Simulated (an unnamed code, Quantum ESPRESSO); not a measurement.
Entries from a set of simulations; values are calculated unless marked as measured.

```cif
data_zns
_symmetry_space_group_name_H-M 'F-43m'
_symmetry_Int_Tables_number 216
_cell_length_a 5.4500
_cell_length_b 5.4500
_cell_length_c 5.4500
_cell_angle_alpha 90.000
_cell_angle_beta 90.000
_cell_angle_gamma 90.000
_cell_volume 161.88
loop_
_atom_site_label
_atom_site_type_symbol
_atom_site_symmetry_multiplicity
_atom_site_Wyckoff_symbol
_atom_site_fract_x
_atom_site_fract_y
_atom_site_fract_z
_atom_site_occupancy
Zn1 Zn 4 a 0.00000 0.00000 0.00000 1
S1 S 4 c 0.75000 0.75000 0.25000 1
_calc_subject 'Evanescent states of ZnS, zinc blende type, lattice constant set to 5.45 Å'
_calc_method 'plane-wave DFT, PBE, GBRV ultrasoft pseudopotentials (and 2 further levels or steps)'
_calc_program 'Quantum ESPRESSO 7.5 and the unnamed code'
_calc_settings_of_one_run 'cutoff 40 Ry, fixed occupations, nbnd 30, SCF threshold 1.00e-9 Ry, gbrv-pbe-1.5 potentials, 6×6×6 k-mesh'
_calc_notes 'A semilocal gap is too small, often by a third to a half and by more in narrow-gap crystals, so real barriers decay faster.'
_calc_gap_on_the_scf_mesh '1.99 eV'
_calc_smallest_kappa_at_mid_gap_among_the_four_k_points_at_the_zone_centre '0.150 Å⁻¹'
_calc_peak_of_the_smallest_kappa_in_the_stop_band_at_the_zone_centre '0.150 Å⁻¹'
_calc_peak_of_the_smallest_kappa_in_the_stop_band_at_1_over_2_0 '0.296 Å⁻¹'
_calc_peak_of_the_smallest_kappa_in_the_stop_band_at_1_over_4_0 '0.303 Å⁻¹'
_calc_energy_of_the_peak_at_the_zone_centre_over_the_highest_filled_level '0.96 eV'
_calc_peak_at_the_zone_centre_by_dft '0.150 Å⁻¹'
```

Measured cost of this study's runs, whether or not they are used above (PBE, ZnS, 4 atoms), on shared hosts:

| program | run | k-mesh | cutoff | hardware | wall time |
| --- | --- | --- | --- | --- | --- |
| unnamed code | SCF and transmission | 6×6×6 | 420 eV | 2 threads of Arm Neoverse V2 | 13 s |

Each time is that of one step. Some steps read the files of earlier runs, which need not all be listed here.

[Logs are printed without paths, hosts, clocks, repeated set-up lines and the standing remarks that a program may print on its own settings, such as how far it seeks lower states.]

[Hosts, paths, dates, database ids (printed as entryN), source tags and the programs' standing remarks are cut or masked in the printed files.]

[Maps of the electrostatic potential energy from the unnamed code leave out the sawtooth potential of an applied field or a dipole correction, so their vacuum need not be flat; planar profiles and work functions include it.]
